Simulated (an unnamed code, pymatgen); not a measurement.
**An unknown phase: cell and symmetry from its lines**

The list is the powder pattern of one crystalline phase, taken with Cr Kα (mean) X-rays, λ = 2.291 Å. It contains Ga and Al.

Calculated pattern (pymatgen): kinematic powder X-ray diffraction, neutral independent atoms without anomalous dispersion, Lorentz-polarisation factor of an unpolarised beam without monochromator, no thermal factor. Listed are all lines between 0° and 150°.

```csv
2θ (°),I
32.684,10.3
41.002,24.2
53.947,81.2
64.024,100.0
64.520,6.9
68.492,1.5
79.801,28.2
88.927,3.2
92.569,3.2
93.914,6.1
101.266,2.7
112.640,80.1
115.155,10.2
117.148,3.0
130.231,24.7
143.534,4.6
146.776,72.9
```

Q: What are the crystal system, the lattice parameters and the possible space groups?

The lines index on tetragonal axes, where 1/d² = (h² + k²)/a² + l²/c². Least squares over the listed lines gives 1/a² = 0.078394 and 1/c² = 0.015084 Å⁻².

```
 2θ (°)  1/d² obs  hkl  1/d² calc
 32.684   0.06033  002    0.06034
 41.002   0.09348  101    0.09348
 53.947   0.15679  110    0.15679
 64.024   0.21415  103    0.21415
 64.520   0.21712  112    0.21712
 68.492   0.24134  004    0.24134
 79.801   0.31358  200    0.31358
 88.927   0.37391  202    0.37391
 92.569   0.39813  114    0.39813
 93.914   0.40706  211    0.40706
101.266   0.45549  105    0.45549
112.640   0.52773  213    0.52773
115.155   0.54302  006    0.54302
117.148   0.55492  204    0.55492
130.231   0.62716  220    0.62716
143.534   0.68749  222    0.68749
146.776   0.69981  116    0.69981
```

Cell: a = 3.5716 Å, c = 8.1422 Å; volume 103.9 Å³.

All indices obey h+k+l=2n, so the lattice is body-centred (I). The space group sets no further condition on zones or rows. Absences alone leave I4, I-4, I4/m, I422, I4mm, I-4m2, I-42m and I4/mmm; intensities must choose among them.

The lines alone don't give the cell's content. In the model, 2 formula units of AlGa2 fill the cell, 17.3 Å³ a site, density 5.32 g/cm³.

The pattern was computed from this structure, AlGa₂, I4/mmm (no. 139):

| site | atom | x | y | z |
| --- | --- | --- | --- | --- |
| 4e | Ga | 1/2 | 1/2 | 0.1664 |
| 2a | Al | 0 | 0 | 0 |

The structure is made up (other elements in a known structure type) and was relaxed with DFT (r2SCAN) in that symmetry; it need not be stable.

What the underlying runs cost (AlGa2), all on 4 threads of AMD EPYC 9R14 (Zen 4), shared host:

| program | run | level | atoms | k-mesh | cutoff | wall time |
| --- | --- | --- | --- | --- | --- | --- |
| pymatgen | X-ray powder pattern | – | – | – | – | 1.1 s |
| unnamed code | cell relaxation | r2SCAN | 3 | 12×12×12 | 500 eV | 32 s |

[Logs are printed without paths, hosts, clocks, repeated set-up lines and the standing remarks that a program may print on its own settings, such as how far it seeks lower states.]

[A formula made up here can match a known compound.]
